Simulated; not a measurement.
# Generalised stacking fault on (110) of a KCl-RbCl solid solution (80 atoms): cost and accuracy of settings, part 2 of 2

Aim: see how far forces, energy, pressure and gap of generalised stacking fault on (110) of a KCl-RbCl solid solution (80 atoms) move when the settings change, and what each change costs. A setting counts as converged where the r.m.s. difference of forces stays under 1 % of the r.m.s. force.

Kohn-Sham DFT, PBE, PAW (set soft_2), plane waves.

The cell: 13 Rb, 40 Cl and 27 K. The host structure and its lattice constant were typed by rule, without a check against the phase diagram.

So far. Step 4 (Cutoff 500 eV): Forces differ from the reference by 0.019 meV/Å r.m.s., 0.0094 % of their size, well within a tolerance of 1 %; the energy by -0.052 meV/atom.

### 5. Norm-conserving potentials (850 eV)

The potentials are swapped, which tests an error that a higher cutoff doesn't remove. Both sets freeze the same number of core electrons. Besides, the cutoff goes from 420 to 850 eV.

This step: Kohn-Sham DFT, PBE, norm-conserving pseudopotentials, plane waves.

input.yaml reads:

```yaml
crystal:
  lattice:
    - [7.3394, 0.0, 0.0]
    - [0.0, 10.37948, 0.0]
    - [1.22326, 0.0, 26.0487]
  atoms:
    [... the 80 atom lines of step 2 ...]
kpoints:
  mp_grid: { grid: [2, 1, 1] }
hamiltonian:
  xc: pbe
  pseudopotentials: { kind: nc }
scf:
  occupations: { method: fermi_dirac, width: 0.025 }
output:
  forces: true
  stress: true
  populations: true
  dos:
    method: { smearing: { sigma: 0.15 } }
    de: 0.1
    projected: { site_lists: { Cl: [Cl], K: [K], Rb: [Rb] } }
  eigenvalues: true
```

Launch:

```
dft run input.yaml --threads 8 --pin off --max-ram 15872MiB --backend cpu --events-out ev --progress --plain --runs-dir out
```

Numbers of over 12 decimals in the logs are rounded to 6 here.

Output:

```text
[...]
Crystal: 80 atoms, lattice volume = 1984.368 Å³
Basis set: ecut = 850 eV, 111761 PW (Γ), exchange–correlation on 144×200×500 points (8 copies of the dense FFT grid, shifted against one another)
Bands: 400, of which v1, the nominal top of the filled ones, is band 320 counted from 1 (319 counted from 0)
Symmetry: 1 space group operations
[...]
k-points: 2
[...]
SCF iter   1: F=—  HF=-48338.936779 eV  |F-HF|=—  |Δ(HF+E_count)|=         —  Δρ=4.77e-2  dr2=7.13e1  ethr=3.10e-3  ⟨swp⟩=15.5  Hψ=6127  notcnv=0  defer=21
[...]
SCF iter   8: F=—  HF=-48309.680497 eV  |F-HF|=—  |Δ(HF+E_count)|=   1.30e-6  Δρ=2.52e-6  dr2=1.57e-7  ethr=2.93e-10  ⟨swp⟩=2.5  Hψ=1255  notcnv=0  defer=143
SCF iter   9: F=-48309.680497 eV  HF=-48309.680497 eV  |F-HF|=5.94e-9  |Δ(HF+E_count)|=   5.45e-8  Δρ=5.66e-7  dr2=7.86e-9  ethr=1.56e-11  ⟨swp⟩=23.0  Hψ=6745  notcnv=0
SCF 1 converged in 9 iterations: F = -48309.680497 eV  dr2 = 7.86e-9
SCF converged after 9 iterations
Free energy (F): -48309.680497 eV
[...]
Internal energy: -48309.680497 eV  (E = F + TS)
E sigma→0 (E₀):  -48309.680497 eV
Fermi energy:    6.512805 eV
[...]
Σ components = -48309.680497   (vs F -48309.680497, Δ=0.00e0)
--- Forces (eV/Å), atoms counted from 1 ---
  atom   1  Rb     0.27794042    -0.02727375    -0.83171577
  atom   2  Cl    -0.31457688    -0.17125653     0.37696342
  atom   3  K      0.10352501     0.00557368    -0.61680141
  atom   4  Cl    -0.09317274    -0.11390255     0.85203241
[...]
atom  80  Cl     0.11210941    -0.16984548    -0.40016777
  max |Σ_I F_I| component: 1.90e-6 eV/Å
--- Stress (GPa, compression-positive) ---
        5.156323       0.007987      -0.322636
        0.007987       4.695741      -0.002199
       -0.322636      -0.002199       6.026114
  P = ⅓ Tr σ = 5.2927 GPa (52.927 kbar)
--- Band table (eV) ---
[...]
--- Löwdin populations: 80 sites ---
  site symbol       q [e]
     0     Rb      8.2278
     1     Cl      7.6821
     2      K      8.2542
[...]
79     Cl      7.6822
  spilling = 0.004291 (of n_electrons = 640.000000)
```

Wall time 92 s (8 threads of Arm Neoverse V2, shared host); peak memory 11 GiB; 12 min of CPU time.

The program notes that it cut back its work space to fit the memory limit.

Forces differ from the reference by 0.15 meV/Å r.m.s., 0.074 % of their size; the pressure by -0.021 GPa. It took 92 s and 9 cycles; the reference's time can't be set against it, since the two runs asked for unlike analyses.

### 6. Support functions low

The cell is solved in localised support functions. The level low gives here a grid of 30×48×108 points and a radius of 4.36 Å.

This step: Kohn-Sham DFT, PBE, PAW (set soft_2), localised support functions (low).

input.yaml, the sections that differ from step 5:

```yaml
hamiltonian:
  xc: pbe
scf:
  occupations: { method: fermi_dirac, width: 0.025 }
  eigensolver: { kind: { support_functions: { accuracy: low } } }
  mixing: { beta: 0.2 }
  max_iter: 150
output:
  forces: true
  stress: true
  eigenvalues: true
# crystal, kpoints: as in step 5
```

Output:

```text
Warning: scf.eigensolver.kind.support_functions: disabling space-group detection — the functions' gradient is summed over unrotated k-points, so no spatial operation reduces the k-mesh or symmetrises the density; time reversal is kept, so that k and −k are solved as one point where they differ and the mesh holds both, and exact exchange and, on two spinor components, a DFT+U term hold to it where the run has them: [...]
settings of this run that can trade accuracy for cost: scf.eigensolver.kind.support_functions; scf.eigensolver.kind.support_functions.accuracy: low [...]
[...]
Crystal: 80 atoms, lattice volume = 1984.368 Å³
Basis set: ecut = 420 eV, 38785 PW (Γ), exchange–correlation on 100×144×360 points (8 copies of the dense FFT grid, shifted against one another)
Bands: 384, of which v1, the nominal top of the filled ones, is band 320 counted from 1 (319 counted from 0)
Symmetry: 1 space group operations
k-points: 2
[...]
Eigensolver: Support functions (low, 30×48×108 points, laid for a spacing of at most 0.246777 Å, radius 4.355940 Å, 3 species' potentials softened for the grid, 3 wholly corrected for its errors in the mean over positions, 3 with the egg-box correction, energy correction by stochastic trace)
[...]
SCF iter   1: F=—  HF=-127326.065659 eV  |F-HF|=—  |Δ(HF+E_count)|=         —  Δρ=3.81e-2  dr2=4.71e1  ethr=1.00e-1
[...]
SCF iter  14: F=—  HF=-127320.626234 eV  |F-HF|=—  |Δ(HF+E_count)|=   8.10e-4  Δρ=3.51e-5  dr2=2.86e-5  ethr=7.64e-9  κ⁻¹=2.1e-7(r=7)
SCF iter  15: F=-127320.626881 eV  HF=-127320.626881 eV  |F-HF|=4.33e-7  |Δ(HF+E_count)|=   6.47e-4  Δρ=1.13e-5  dr2=2.37e-6  ethr=4.47e-9
SCF 1 converged in 15 iterations: F = -127320.637526 eV  dr2 = 2.37e-6
[...]
SCF converged after 15 iterations
Stability not checked: this state was not tested for a lower state beside it, because the mixer in use, unlike msr1, does not test its closes by its own steps (another_mixer; see scf.mixing.algorithm and scf.lower_state_search)
Free energy (F): -127320.637526 eV
[...]
Internal energy: -127320.637526 eV  (E = F + TS)
E sigma→0 (E₀):  -127320.637526 eV
Fermi energy:    6.439317 eV
[...]
Σ components = -127320.637526   (vs F -127320.637526, Δ=0.00e0)
--- Forces (eV/Å), atoms counted from 1 ---
  atom   1  Rb     0.27822326    -0.02732684    -0.83214300
  atom   2  Cl    -0.31473635    -0.17133970     0.37747297
  atom   3  K      0.10377299     0.00557201    -0.61870223
  atom   4  Cl    -0.09297890    -0.11395891     0.85214216
[...]
atom  80  Cl     0.11230926    -0.16995212    -0.40116338
  max |Σ_I F_I| component: 5.16e-3 eV/Å
--- Stress (GPa, compression-positive) ---
        5.190662       0.007993      -0.321554
        0.007993       4.716528      -0.002224
       -0.321554      -0.002224       6.061239
  P = ⅓ Tr σ = 5.3228 GPa (53.228 kbar)
--- Band table (eV) ---
[...]
```

Elapsed: 71 s, on 8 threads; peak memory 2.4 GiB; 9.2 min of CPU time.

The program notes that the band table was not solved further than the SCF left it and it switched symmetry off.

Keys that differ from the reference: support_functions.accuracy = "low", scf.max_iter = 150 and scf.mixing.beta = 0.2.

Forces differ from the reference by 0.21 meV/Å r.m.s., 0.10 % of their size, well within a tolerance of 1 %; the energy by -0.21 meV/atom. It took 71 s and 15 cycles; the reference's time can't be set against it, since the two runs asked for unlike analyses.

### 7. Other settings

Changed here: scf.mixing.algorithm = "anderson", scf.mixing.beta = 0.5, scf.mixing.ndim = 2 and scf.mixing.preconditioner = "kerker_dos".

This step: Kohn-Sham DFT, PBE, PAW (set soft_2), plane waves.

input.yaml, the sections that differ from step 6:

```yaml
scf:
  occupations: { method: fermi_dirac, width: 0.025 }
  mixing:
    preconditioner: kerker_dos
    algorithm: anderson
    beta: 0.5
    ndim: 2
output:
  forces: true
  stress: true
  populations: true
  dos:
    method: { smearing: { sigma: 0.1 } }
    de: 0.1
    projected: { site_lists: { Cl: [Cl], K: [K], Rb: [Rb] } }
  eigenvalues: true
# crystal, kpoints, hamiltonian: as in step 6
```

Output:

```text
[...]
Crystal: 80 atoms, lattice volume = 1984.368 Å³
Basis set: ecut = 420 eV, 38785 PW (Γ), exchange–correlation on 100×144×360 points (8 copies of the dense FFT grid, shifted against one another)
Bands: 400, of which v1, the nominal top of the filled ones, is band 320 counted from 1 (319 counted from 0)
Symmetry: 1 space group operations
[...]
k-points: 2
[...]
SCF iter   1: F=—  HF=-127320.646316 eV  |F-HF|=—  |Δ(HF+E_count)|=         —  Δρ=4.09e-4  dr2=7.17e-3  ethr=1.77e-3  ⟨swp⟩=12.0  Hψ=4860  notcnv=0  defer=24
SCF iter   2: F=—  HF=-127320.622028 eV  |F-HF|=—  |Δ(HF+E_count)|=   2.43e-2  Δρ=2.17e-4  dr2=1.43e-3  ethr=1.12e-6  ⟨swp⟩=3.0  Hψ=1703  notcnv=0  defer=90  κ⁻¹=1.0e0(r=1)
[...]
SCF iter   8: F=—  HF=-127320.620461 eV  |F-HF|=—  |Δ(HF+E_count)|=   9.00e-7  Δρ=4.66e-6  dr2=2.64e-7  ethr=1.36e-10  ⟨swp⟩=2.0  Hψ=1127  notcnv=0  defer=97  κ⁻¹=1.0e0(r=1)
SCF iter   9: F=-127320.620462 eV  HF=-127320.620462 eV  |F-HF|=1.46e-7  |Δ(HF+E_count)|=   3.62e-7  Δρ=2.55e-6  dr2=7.32e-8  ethr=1.56e-11  ⟨swp⟩=13.0  Hψ=4403  notcnv=0
SCF 1 converged in 9 iterations: F = -127320.620462 eV  dr2 = 7.32e-8
[...]
SCF converged after 9 iterations
[...]
Free energy (F): -127320.620462 eV
[...]
Internal energy: -127320.620462 eV  (E = F + TS)
E sigma→0 (E₀):  -127320.620462 eV
Fermi energy:    6.439482 eV
[...]
Σ components = -127320.620462   (vs F -127320.620462, Δ=0.00e0)
--- Forces (eV/Å), atoms counted from 1 ---
  atom   1  Rb     0.27820342    -0.02729570    -0.83202718
  atom   2  Cl    -0.31491014    -0.17135833     0.37726322
  atom   3  K      0.10380117     0.00555535    -0.61754928
  atom   4  Cl    -0.09327405    -0.11392351     0.85194797
[...]
atom  80  Cl     0.11234563    -0.16997493    -0.40046294
  max |Σ_I F_I| component: 2.20e-5 eV/Å
--- Stress (GPa, compression-positive) ---
        5.176406       0.007988      -0.323110
        0.007988       4.716086      -0.002201
       -0.323110      -0.002201       6.047463
  P = ⅓ Tr σ = 5.3133 GPa (53.133 kbar)
--- Band table (eV) ---
[...]
--- Löwdin populations: 80 sites ---
  site symbol       q [e]
     0     Rb      8.1939
     1     Cl      7.6983
     2      K      8.2482
[...]
79     Cl      7.6988
  spilling = 0.004371 (of n_electrons = 640.000000)
```

Elapsed: 40 s, on 8 threads; peak memory 6.7 GiB; 5.1 min of CPU time.

Forces differ from the reference by 0.013 meV/Å r.m.s., 0.0064 % of their size, well within a tolerance of 1 %.

### 8. Cost against change

Differences are against the plane-wave reference (Kohn-Sham DFT, PBE, PAW (set soft_2), plane waves), whose r.m.s. force component is 0.204 eV/Å. Energies are set beside the reference only for runs with its functional, potentials and electron count. The program adds a Pulay correction for the finite basis to its stress, so pressure follows the cutoff otherwise than in a code without one. Times are for 8 threads of Arm Neoverse V2, shared host. The reference's time includes the DOS and grids, which some other runs skip.

```csv
run,"Δ force, r.m.s. (meV/Å)",share of r.m.s. force (%),Δ energy (meV/atom),Δ pressure (GPa),Δ gap (eV),cycles,time,host memory (GiB)
reference,-,-,-,-,-,6,39 s,6.8
cutoff 600 eV,0.019,0.0093,-0.0782,-6.0e-4,-1.0e-4,6,57 s,11
cutoff 500 eV,0.019,0.0094,-0.0524,-6.0e-4,-1.0e-4,6,46 s,8.6
norm-conserving potentials (850 eV),0.152,0.0745,-,-0.0206,9.0e-4,9,92 s,11
support functions low,0.206,0.101,-0.213,0.0095,2.0e-4,15,71 s,2.4
"scf.mixing.algorithm = "anderson", scf.mixing.beta = 0.5, scf.mixing.ndim = 2 and scf.mixing.preconditioner = "kerker_dos"",0.013,0.0064,0,0,2.0e-4,9,40 s,6.7
```

### 9. What the reference run shows

The comparisons rest on this run, so its electronic structure is set out here.

Neighbours are counted within 3.62 Å (Cl-K), 3.62 Å (Cl-Rb).

Length of the force by element and coordination:

```csv
element,coordination,atoms,mean length of the force (eV/Å),spread,least,most
Cl,all,40,0.316,0.205,0.123,1.16
Cl,7,8,0.646,0.236,0.399,1.16
Cl,8,32,0.234,0.0671,0.123,0.356
K,all,27,0.177,0.248,0.0072,0.724
K,7,6,0.636,0.0548,0.546,0.724
K,8,21,0.0455,0.0207,0.0072,0.0888
Rb,all,13,0.190,0.326,0.0238,1.02
Rb,7,2,0.951,0.0731,0.878,1.02
Rb,8,11,0.0511,0.0176,0.0238,0.0768
```

Löwdin charges by element and coordination (they lack the spilled electrons, 0.035 e an atom on average):

```csv
element,coordination,atoms,mean charge (e),spread,least,most
Cl,all,40,-0.699,7.0e-4,-0.701,-0.698
Cl,7,8,-0.699,9.0e-4,-0.701,-0.698
Cl,8,32,-0.699,6.0e-4,-0.701,-0.698
K,all,27,0.756,0.0064,0.742,0.766
K,7,6,0.760,0.0051,0.752,0.766
K,8,21,0.754,0.0062,0.742,0.763
Rb,all,13,0.797,0.0056,0.787,0.806
Rb,7,2,0.804,0.0019,0.802,0.806
Rb,8,11,0.796,0.0051,0.787,0.804
```

Density of states as counts of states in windows of 1 eV (from the Fermi level), total and the larger projections:

```csv
from (eV),to (eV),total,Cl p,K s
-10,-6,0.0,0.0,0.0
-6,-5,0.2,0.2,0.0
-5,-4,82.0,76.0,2.5
-4,-3,139.2,134.3,0.8
-3,-2,18.5,18.3,0.0
-2,2,0.0,0.0,0.0
2,3,1.0,0.0,0.6
3,4,16.5,0.2,4.0
4,5,64.0,1.5,12.7
```

Between -26 and -10 eV lie 320 more states.

The stored curve holds about 560 of the 640 electrons; the rest, give or take the few that broadening carries across the Fermi level, lie in deeper levels below its range.

The levels nearest the highest filled one (over half full), pooled over k-points and spins:

```csv
level less the highest filled one (eV),occupation
-0.103,2
-0.0813,2
-0.0445,2
-0.0434,2
-0.0184,2
0,2
5.54,0
5.99,0
6.12,0
6.19,0
6.26,0
6.31,0
```

Valence density in the ca plane at fractional y = 0.000, with atoms of Rb and Cl and K within 0.2 Å of it. It is the smooth field of the valence electrons, not physical close to the nuclei.

Ten even steps from '0' (0.0 e/Å³) to '9' (4.2 e/Å³), each cell a mean:
```
10000000000038994000000000243441000000000378
42100000000015862000000000243342000000001499
44100011100001221000000000134431000000000389
34200233310000000000122100012210000110000134
43101331320000000001333210000000001332000001
21000331330000000002302310000000013333100000
00000133320000000001323310000000013103200000
00000011100000100001233200000000012333100000
00000000000013331000011000011100001221000000
00000000000024443000000000134420000000000123
10000000000034343100000000244441000000000368
52000000000024443000000000243342000000001499
95100011100002321000000000134431000000000379
96100233310000000000122100012210000110000134
63101331320000000001333200000000001332000000
10001331320000000002302310000000013333100000
00000133310000000002323310000000013213200000
00000011100000000001233100000000013333100000
00000000000013431000011000011100001221000000
00000000000027973000000000134420000000000122
```
Columns run along c (16.0 Å, from fractional 0.00 to 0.61 of the cell), rows up along a (7.3 Å). Atoms in or near the plane, at fractional coordinates: Cl at (0.10, 0.23), Cl at (0.10, 0.73), K at (0.20, 0.97), Cl at (0.30, 0.20), Rb at (0.20, 0.47), Cl at (0.30, 0.70), Rb at (0.40, 0.93), Cl at (0.50, 0.17), Rb at (0.40, 0.43), Cl at (0.50, 0.67), K at (0.60, 0.90), K at (0.60, 0.40).

Electrostatic potential energy in the ca plane at fractional y = 0.000, with atoms of Rb and Cl and K within 0.2 Å of it. With pseudopotentials it is smooth inside the atoms' cores, unlike the true potential.

Values in eV, 11 rows by 16 columns, each cell a mean:
```
-12   8   9   9 -12 -38   1   9   9 -11 -67 -15   9  10   3 -35
-46   5  -6   4   3  -8   6   6   7   0 -42  -4   8   9   4 -31
-30   3 -41 -13   8   7   8 -24 -16   7   3   7  -5 -12   7   0
  3   6 -27  -6   7   6   8 -30 -24   8   7   8 -22 -38   7   7
  7   9   6   8  -3 -20   6   1   2   6  -3   6  -4 -14   8   5
  3   9  10   8 -26 -64  -1   9   9  -6 -58  -8   9   9   5 -21
-19   7   7   8 -12 -46   2   9   9  -7 -64 -14   9  10   3 -38
-27   4 -26  -3   6   1   7  -7  -1   5 -12   3   5   4   6 -13
 -3   4 -42 -13   8   7   8 -34 -24   8   6   8 -17 -30   7   6
  7   8  -7   3   5   2   7 -16 -11   8   5   8 -16 -32   7   7
  6   9   9   9  -8 -28   4   8   8   1 -28   1   5   2   7  -3
```
Columns run along c (16.0 Å, from fractional 0.00 to 0.61 of the cell; values clipped at the 3rd and 97th percentile), rows up along a (7.3 Å). Atoms in or near the plane, at fractional coordinates: Cl at (0.10, 0.23), Cl at (0.10, 0.73), K at (0.20, 0.97), Cl at (0.30, 0.20), Rb at (0.20, 0.47), Cl at (0.30, 0.70), Rb at (0.40, 0.93), Cl at (0.50, 0.17), Rb at (0.40, 0.43), Cl at (0.50, 0.67), K at (0.60, 0.90), K at (0.60, 0.40).

Forces differ by site in this geometry: Cl atoms with 7 neighbours bear 0.65 eV/Å on average, against 0.23 eV/Å for those with 8. Mean Löwdin charges: Cl -0.70, K +0.76, Rb +0.80 e (they miss 0.44 % of the electrons, so they add up to more than the cell's charge).

### 10. Distances and neighbours

These statistics describe the geometry on which the runs were made.

Density 3.00 g/cm³, 24.80 Å³ an atom.

Pair distribution functions g(r), in bins of 0.2 Å:

```csv
r (Å),total,Cl-Cl,Cl-K,Cl-Rb,K-K,K-Rb,Rb-Rb
2.70,0.26,0.00,0.57,0.39,0.00,0.00,0.00
2.90,0.00,0.00,0.00,0.00,0.00,0.00,0.00
3.10,6.75,0.00,13.30,14.00,0.00,0.00,0.00
3.30,0.67,0.00,1.48,1.02,0.00,0.00,0.00
3.50,0.00,0.00,0.00,0.00,0.00,0.00,0.00
3.70,4.10,8.19,0.00,0.00,7.90,8.66,7.60
3.90,0.25,0.51,0.00,0.00,0.56,0.58,0.00
4.10,0.12,0.00,0.26,0.18,0.00,0.00,0.00
4.30,0.00,0.00,0.00,0.00,0.00,0.00,0.00
4.50,0.20,0.39,0.00,0.00,0.55,0.22,0.47
4.70,0.00,0.00,0.00,0.00,0.00,0.00,0.00
4.90,0.00,0.00,0.00,0.00,0.00,0.00,0.00
5.10,3.06,5.95,0.17,0.12,5.75,6.15,6.65
5.30,0.97,1.99,0.00,0.00,1.91,2.06,1.37
5.50,0.13,0.27,0.00,0.00,0.29,0.31,0.00
5.70,0.00,0.00,0.00,0.00,0.00,0.00,0.00
5.90,0.46,0.23,0.75,0.52,0.32,0.13,0.28
6.10,5.75,0.21,11.12,11.65,0.28,0.12,0.24
6.30,1.76,3.52,0.00,0.00,2.90,4.67,1.39
6.50,0.04,0.00,0.08,0.07,0.00,0.00,0.00
6.70,0.23,0.00,0.52,0.34,0.00,0.00,0.00
6.90,0.00,0.00,0.00,0.00,0.00,0.00,0.00
7.10,0.10,0.19,0.00,0.00,0.21,0.22,0.00
7.30,1.27,2.02,0.58,0.40,2.38,1.21,3.83
7.50,0.14,0.28,0.00,0.00,0.38,0.16,0.33
7.70,0.06,0.13,0.00,0.00,0.11,0.15,0.00
7.90,1.94,0.13,3.73,3.77,0.18,0.15,0.00
```

Bonds by pair of elements; cutoffs follow the first minimum of g(r), held within bounds set by covalent radii, and pairs that aren't listed don't count as bonded:

```csv
pair A-B,cutoff (Å),bonds,mean length (Å),spread (Å),shortest (Å),B about A,A about B
Cl-K,3.62,210,3.17,0.071,2.75,5.25,7.78
Cl-Rb,3.62,102,3.17,0.059,2.75,2.55,7.85
```

How many atoms have how many bonded neighbours:

```csv
element,mean,7,8
Cl,7.8,8,32
K,7.78,6,21
Rb,7.85,2,11
```

First main peaks of g(r), for some of the pairs, lie near 3.67 Å (Cl-Cl), 3.18 Å (Cl-K), 3.18 Å (Cl-Rb), 3.67 Å (K-K), 3.67 Å (K-Rb) and 3.68 Å (Rb-Rb). With the cutoffs above, 80 % of Cl atoms have 8, 78 % of K atoms have 8 and 85 % of Rb atoms have 8 bonded neighbours.

A closer look about Cl76, which bears the longest force: 8 atoms, nearest first, numbered in the order of the input, with positions taken from that point.

```csv
atom,x,y,z,distance (Å),bonds,Löwdin charge (e),Fx,Fy,Fz (eV/Å)
Cl76,0.00,0.00,0.00,0.00,7,-0.70,0.20,0.13,-1.14
Rb11,-0.61,0.01,2.68,2.75,7,0.80,-0.24,0.01,0.99
Rb1,1.83,-2.58,-0.01,3.16,7,0.81,0.28,-0.03,-0.83
K5,1.82,2.59,-0.01,3.17,7,0.77,0.17,0.03,-0.63
K73,1.83,-0.01,-2.59,3.17,8,0.75,0.05,0.03,-0.01
K3,-1.82,-2.60,0.00,3.17,7,0.75,0.10,0.01,-0.62
K75,-1.82,0.00,-2.60,3.18,8,0.76,-0.03,0.00,0.00
K7,-1.85,2.60,-0.01,3.19,7,0.76,0.14,0.02,-0.59
```

The column of bonds counts only the pairs Cl-K within 3.62 Å, Cl-Rb within 3.62 Å; other neighbours, such as metal atoms beside each other in a compound, aren't counted, and periodic images can show an atom twice.

### 11. Outcome

```json
{"free energy per atom": "-1591.5078 eV/atom", "density": "3 g/cm³", "pressure": "5.313 GPa", "r.m.s. force component": "0.2044 eV/Å", "gap (highest filled to lowest empty level)": "5.538 eV", "wall time of the 6 DFT runs": "5.8 min"}
```

In words: Tightening the reference moves its forces by 0.0094 % with a cutoff of 500 eV, within the tolerance. No finished run tests a denser k-mesh on its own, so convergence there is open. Of the other numerical variants, scf.mixing.algorithm = "anderson", scf.mixing.beta = 0.5, scf.mixing.ndim = 2 and scf.mixing.preconditioner = "kerker_dos" (0.0064 %) and support functions low (0.10 %) stay within 1 % of the reference. The change to norm-conserving potentials (850 eV) moves the forces by 0.15 meV/Å r.m.s. (0.074 %). At 80 atoms the run with support functions low takes roughly 1.8 times the time of plane waves (whose run also made extra analyses, so the like-for-like ratio is larger), in 15 SCF cycles against 6. Differences between support functions and plane waves include what basis error the plane-wave run still has.

Between filled and empty levels lie 5.54 eV on the run's k-points; the mesh holds the band edges only if they fold onto it, so the gap at this level can be narrower or closed, while semilocal functionals tend to narrow gaps against experiment. Forces differ by site in this geometry: Cl atoms with 7 neighbours bear 0.65 eV/Å on average, against 0.23 eV/Å for those with 8. With the cutoffs above, 80 % of Cl atoms have 8, 78 % of K atoms have 8 and 85 % of Rb atoms have 8 bonded neighbours.

Caveats: The geometry was built by rule, was displaced at random and isn't relaxed at this level: its force components are 0.20 eV/Å r.m.s. The pressure of 5.3 GPa means that a free cell would grow at this level.

[Logs are printed without paths, hosts, clocks, repeated set-up lines and the standing remarks that a program may print on its own settings, such as how far it seeks lower states.]

[Hosts, paths, dates, database ids (printed as entryN), source tags and the programs' standing remarks are cut or masked in the printed files.]
